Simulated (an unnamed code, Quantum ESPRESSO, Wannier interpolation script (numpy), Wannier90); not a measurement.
# free-standing square Co monolayer, spacing 3.0 A in the unnamed code and in Quantum ESPRESSO with Wannier90, part 2 of 2

Aim: run one cell of free-standing square Co monolayer, spacing 3.0 A through two programs and see how far the Hall conductivities agree.

unnamed code, and Quantum ESPRESSO with Wannier90; PBE, plane waves, spinors with spin–orbit coupling; Wannier interpolation.

So far. Step 4 (Interpolation on dense meshes): On the meshes from coarse to fine the spin Hall component z:xy at 200 K reads 0.128, 0.128 and 0.127 (hbar/e) e²/h. The last step changes it by under 1 %, so at the Fermi energy the sum has settled for this model. Step 5 (Self-consistent run, Quantum ESPRESSO): The run ends ferromagnetic, in the typed pattern.

## (8) Wannier90

Level of this step: PBE plane-wave DFT on spinors with spin-orbit coupling, PseudoDojo norm-conserving fully relativistic potentials; Wannier functions (Wannier90).

The subspace is chosen for smoothness across the zone with the frozen states kept; with no localisation steps the functions are the projections of the trial orbitals on that subspace.

File w.win:

```
num_wann = 18
num_bands = 81
exclude_bands = 1-8
dis_win_max = 23.34
dis_froz_max = 0.73
dis_num_iter = 100
dis_conv_tol = 1e-7
dis_mix_ratio = 0.8
num_iter = 0
conv_tol = 1e-6
conv_window = 4
num_print_cycles = 50
guiding_centres = true
spinors = true
spn_formatted = true
write_u_matrices = true
begin projections
f=0.000000,0.000000,0.500000:s;p;d
end projections
begin unit_cell_cart
ang
 3.00000000 0.00000000 0.00000000
 0.00000000 3.00000000 0.00000000
 0.00000000 0.00000000 14.00000000
end unit_cell_cart
begin atoms_frac
Co 0.00000000 0.00000000 0.50000000
end atoms_frac
mp_grid = 5 5 1
begin kpoints
 0.0000000000 0.0000000000 0.0000000000
 0.0000000000 0.2000000000 0.0000000000
 0.0000000000 0.4000000000 0.0000000000
 ... (the rest of the uniform mesh)
end kpoints
```

Run with:

```sh
> OMP_NUM_THREADS=1 mpirun -n 2 wannier90.x w > wannier90.out
```

Output:

```text
[excerpt: banners, tables of k-points and intermediate centres left out]
                                    SYSTEM
                                    ------
                              Lattice Vectors (Ang)
                    a_1     3.000000   0.000000   0.000000
                    a_2     0.000000   3.000000   0.000000
                    a_3     0.000000   0.000000  14.000000
                   Unit Cell Volume:     126.00000  (Ang^3)
                        Reciprocal-Space Vectors (Ang^-1)
                    b_1     2.094395   0.000000   0.000000
[...]
 All done: wannier90 exiting
```

This step gave:

```yaml
gauge_invariant_spread: 15.48 Å²
diagonal_spread: 1.44e-5 Å²
off_diagonal_spread: 9.570 Å²
total_spread: 25.05 Å²
```

Interpolated by postw90 (geninterp) along a path through the zone, the model misses the run's bands near the Fermi energy by 15 meV r.m.s. (89 meV at most).

## (9) Sums over the zone

The same sums are made on Wannier90's model.

A script takes Wannier90's subspace and gauge as they are, with no iterations of its own, and reads the exact spin matrices. Pairs of states closer than 0.02 eV are damped in the spin and orbital sums (the key broadening serves the optics alone). Meshes are rounded to multiples of the Wannier mesh, and the results are averaged over the point group, which imposes its zeros and equalities. The cell holds 14.0 Å along the normal, vacuum included. Logs give S/cm of that cell; tables and results give the sheet's conductance, and components with a current or field along the normal have no meaning. The axis is that of the majority spin, which the programs print as a positive magnetization.

File berry.in:

```
seed = w
model = wannier90
reduce_mesh = true
fermi_energy = -2.26695
temperature = 200
threads = 2
electrons = 9
moments = -0.000 -0.000 2.140
meshes = 55 55 1  115 115 1  175 175 1
outer_window = -6.16 23.34
frozen_window = -6.16 0.73
broadening = 0.1
plane = -0.5 -0.5 -0.0  1 0 0  0 1 0
plane_points = 61
node_window = 0.2
node_mesh = 14
```

Run with:

```sh
> python berry.py berry.in
```

Output:

```text
Wannier interpolation of Berry-phase quantities

 bands 81, functions 18, k-points 25 (5 5 1), neighbours 6
 states in the outer window: 76 to 80; frozen: 12 to 14
 subspace: Omega_I = 15.4787 A^2 [...]; least singular value of the projections 3.83e-01; [...]; share on the trial orbitals 0.9568
 total spread 25.0482 A^2
   n      centre (A)                     spread (A^2)
   1    0.0000    0.0000    7.0000     2.0990
   2    0.0000    0.0000    7.0000     2.1278
   3    0.0000    0.0000    7.0000     3.3148
   4    0.0000    0.0000    7.0000     3.0459
   5    0.0000    0.0000    7.0000     2.2194
   6    0.0000    0.0000    7.0000     2.3059
[...]
sums are averaged over 16 operations of the point group (8 with time reversal)
 Fermi level of the model for 9 electrons at 200 K: -2.2761 eV (-9 meV from the typed one)
 model ready after 1 s

 anomalous Hall conductivity at the Fermi level (S/cm)
   mesh            T = 0: yz          zx          xy    |  T: yz          zx          xy       seconds   points summed
   55   55    1          0.0         0.0       -82.8  |         0.0         0.0      -152.3       0.7      3025
  115  115    1          0.0         0.0      -221.4  |         0.0         0.0      -185.6       0.5      1950
  175  175    1          0.0         0.0      -172.4  |         0.0         0.0      -175.5       1.0      4275
 mesh 55 55 1: spin Hall z:xy x:yz y:zx    -114.6      -0.1       4.7; orbital     739.0     -59.2     556.4; Nernst   0.000   0.000   0.260
 mesh 115 115 1: spin Hall z:xy x:yz y:zx     -97.3      -0.1       1.7; orbital     730.9     -59.4     566.8; Nernst   0.000   0.000   0.037
 mesh 175 175 1: spin Hall z:xy x:yz y:zx    -100.5      -0.1       2.3; orbital     729.8     -59.3     558.4; Nernst   0.000   0.000   0.170
 largest part removed by the averaging on the shifted mesh 55 55 1 (noise of model and mesh): ahc 0, shc 1, ohc 44

 at the Fermi level, T = 200 K: states below 9.001, density of states 6.039 /eV a cell
 anomalous Nernst conductivity yz zx xy (A/(m K)):     0.000     0.000     0.170
 plasma energies xx yy zz (eV):    3.033    3.033    0.000
 spin moment of the model (muB):    0.000    0.000    2.171
 orbital moment about the atoms (muB):   0.0000   0.0000   0.2865
 spin Hall conductivity ((hbar/e) S/cm); rows current, columns field
   x         0.0        0.0        0.0
             0.0        0.0       -0.1
             0.0       -2.3        0.0
   y         0.0        0.0        0.1
             0.0        0.0        0.0
             2.3        0.0        0.0
   z         0.0     -100.5        0.0
           100.5        0.0        0.0
             0.0        0.0        0.0
 orbital (atom-centred) Hall conductivity ((hbar/e) S/cm); rows current, columns field
   x         0.0        0.0        0.0
             0.0        0.0      -59.3
             0.0     -558.4        0.0
   y         0.0        0.0       59.3
             0.0        0.0        0.0
           558.4        0.0        0.0
   z         0.0      729.8        0.0
          -729.8        0.0        0.0
             0.0        0.0        0.0
[...]
curvature map on 61 x 61 points: largest |Omega| x y z (A^2)        0.0        0.0      209.0

 touching points of neighbouring bands within 0.2 eV: 38 found (0 s; the search isn't exhaustive)
    k (fractional)              lower band  E-EF (eV)  Chern number
  -0.1993   0.2278   0.0000        9      -0.099 line or unresolved
   0.2278  -0.1993   0.0000        9      -0.099 line or unresolved
   0.2857   0.3055   0.0000       10       0.015 line or unresolved
  -0.4193  -0.0598   0.0000        8      -0.019 line or unresolved
  -0.0598  -0.4193   0.0000        8      -0.019 line or unresolved
  -0.3245  -0.2755   0.0000       10       0.022 line or unresolved
  -0.2755  -0.3245   0.0000       10       0.022 line or unresolved
   0.2344   0.1823   0.0000        9      -0.105 line or unresolved
   0.3031  -0.2874   0.0000       10       0.015 line or unresolved
  -0.2874   0.3031   0.0000       10       0.015 line or unresolved
  -0.2607   0.3708   0.0000        9       0.046 line or unresolved
   0.3708  -0.2607   0.0000        9       0.046 line or unresolved
  -0.2223  -0.2085   0.0000        9      -0.097 line or unresolved
  -0.2574  -0.3876   0.0000        9       0.054 line or unresolved
  -0.3876  -0.2574   0.0000        9       0.054 line or unresolved
  -0.3290  -0.3609   0.0000        8      -0.059 line or unresolved
   0.0827  -0.4214   0.0000        9       0.071 line or unresolved
  -0.4214   0.0827   0.0000        9       0.071 line or unresolved
   0.2481  -0.4908   0.0000        9       0.080 line or unresolved
  -0.4908   0.2481   0.0000        9       0.080 line or unresolved
   0.3112   0.2821   0.0000       10       0.017 line or unresolved
   0.2821   0.3112   0.0000       10       0.017 line or unresolved
  -0.0666  -0.2461   0.0000        9      -0.150 line or unresolved
  -0.2461  -0.0666   0.0000        9      -0.150 line or unresolved
   0.0422  -0.2466   0.0000        9      -0.156 line or unresolved
  -0.2466   0.0422   0.0000        9      -0.156 line or unresolved
  -0.3257   0.3703   0.0000        8      -0.057 line or unresolved
   0.3703  -0.3257   0.0000        8      -0.057 line or unresolved
   0.2666  -0.3510   0.0000       10       0.036 line or unresolved
  -0.3510   0.2666   0.0000       10       0.036 line or unresolved
  -0.2794   0.3491   0.0000       10       0.042 line or unresolved
   0.3491  -0.2794   0.0000       10       0.042 line or unresolved
  -0.1012  -0.4136   0.0000        9       0.010 line or unresolved
  -0.4136  -0.1012   0.0000        9       0.010 line or unresolved
   0.3182  -0.4367   0.0000        8      -0.044 line or unresolved
  -0.4367   0.3182   0.0000        8      -0.044 line or unresolved
   0.3182   0.4359   0.0000        8      -0.044 line or unresolved
   0.4359   0.3182   0.0000        8      -0.044 line or unresolved

 done after 4 s
```

Wall time 4.2 s (2 threads); peak memory 0.13 GiB.

The model follows the run's bands within 1.5 eV of the Fermi energy to 15 meV r.m.s. and 89 meV at worst, inside the 50 and 400 meV that were set as limits.

On the meshes from coarse to fine the Hall conductance at 200 K reads -0.550, -0.671 and -0.634 e²/h. The last step changes it by about 6 %.

On the meshes from coarse to fine the spin Hall component z:xy at 200 K reads -0.414, -0.352 and -0.363 (hbar/e) e²/h. The last step changes it by about 3 %.

## (10) The two chains compared

Potentials: norm-conserving in the unnamed code, norm-conserving in Quantum ESPRESSO (the same PseudoDojo files). Cutoffs 1040 and 1115.7 eV, self-consistent meshes 7×7×1 and 7×7×1, smearing 0.05 and 0.05 eV.

```tsv
quantity	unnamed code	Quantum ESPRESSO
Hall conductivity, xy (e²/h)	0.362	-0.634
spin Hall conductivity ((hbar/e) e²/h)	0.127	-0.363
miss along the path near the Fermi energy, r.m.s. (eV)	0.03904	0.0148
```

The runs together. The anomalous Hall conductivity by shift of the Fermi energy, zero at the neutral filling:

```tsv
shift of the Fermi energy (eV)	unnamed code (e²/h)	Quantum ESPRESSO (e²/h)
-1.50	-0.73	-0.124
-1.35	-0.154	-0.12
-1.20	-0.12	-0.132
-1.05	-0.124	-0.158
-0.95	-0.137	-0.19
-0.80	-0.17	-0.274
-0.65	-0.189	-0.456
-0.50	-0.975	-1.19
-0.35	-0.945	-1.41
-0.20	-1.64	-0.688
-0.05	0.368	-0.423
0.00	0.362	-0.634
0.05	0.142	-0.292
0.20	0.137	0.753
0.35	0.249	2.12
0.50	0.577	0.579
0.65	1.68	0.249
0.80	0.267	0.153
0.95	0.191	0.104
1.05	0.143	0.082
1.20	0.099	0.061
1.35	0.069	0.049
1.50	0.057	0.049
```

## (11) What came out

| Property | Result |
| --- | --- |
| Hall conductivity, xy, the unnamed code | 0.362 e²/h |
| Hall conductivity, xy, Quantum ESPRESSO | -0.634 e²/h |
| spin Hall conductivity, the unnamed code | 0.127 (hbar/e) e²/h |
| spin Hall conductivity, Quantum ESPRESSO | -0.363 (hbar/e) e²/h |

**Reading.** The Hall conductivities, 0.362 and -0.634, differ by 157 % of the larger, more than the last mesh step of either sum. The cause can lie in the models or in the self-consistent states themselves; these runs don't tell which. The spin Hall conductivities, 0.127 and -0.363, differ by 135 % of the larger, more than the last mesh step of either sum. The cause can lie in the models or in the self-consistent states themselves; these runs don't tell which. In doubt for the unnamed code: the Hall value (on a common mesh the model from a second program gives -0.634 against 0.362 for one component) and the spin Hall value (on a common mesh the model from a second program gives -0.363 against 0.127 for one component). A shift of the Fermi energy by ±0.1 eV moves the largest component of the unnamed-code model between -0.07 and 0.368 e²/h, so doping, disorder or another functional can change it much. In doubt for Quantum ESPRESSO: the Hall value (on a common mesh the model from a second program gives 0.362 against -0.634 for one component) and the spin Hall value (on a common mesh the model from a second program gives 0.127 against -0.363 for one component). Over the scan the two curves (xy) lie furthest apart at a shift of 0.35 eV (0.249 against 2.12), which is 88 % of the larger curve's peak. Both models are summed by one script on like meshes, so this tests the states and the Wannier functions, not the sum. The spin operators differ too: projected for the unnamed code, exact for Quantum ESPRESSO. The self-consistent runs give net moments of 2.10 and 2.06 μB a cell. In the results only the spin Hall component with the spin along the moments is given; where spin–orbit splittings are small, it also hangs on the damping of close pairs (0.02 eV here). Only the intrinsic part is computed; wherever there are carriers, scattering adds side-jump and skew parts of either sign. The typed magnetic state was kept; it was not shown to be the lowest, and a real sample may order otherwise. The atoms were not relaxed.

[Logs and program files are shortened in this print: banners, set-up blocks, solver, clock and traceback lines can be left out without a mark of their own.]

[Logs are printed without paths, hosts, clocks, repeated set-up lines and the standing remarks that a program may print on its own settings, such as how far it seeks lower states.]

[Hosts, paths, dates, database ids (printed as entryN), source tags and the programs' standing remarks are cut or masked in the printed files.]

[Where a cell is said to come from a database of computed structures, the database is the Materials Project.]

[Lattice constants of own cells that a recipe calls measured were typed without a cited source.]

[This study's Quantum ESPRESSO runs used version 7.5.]
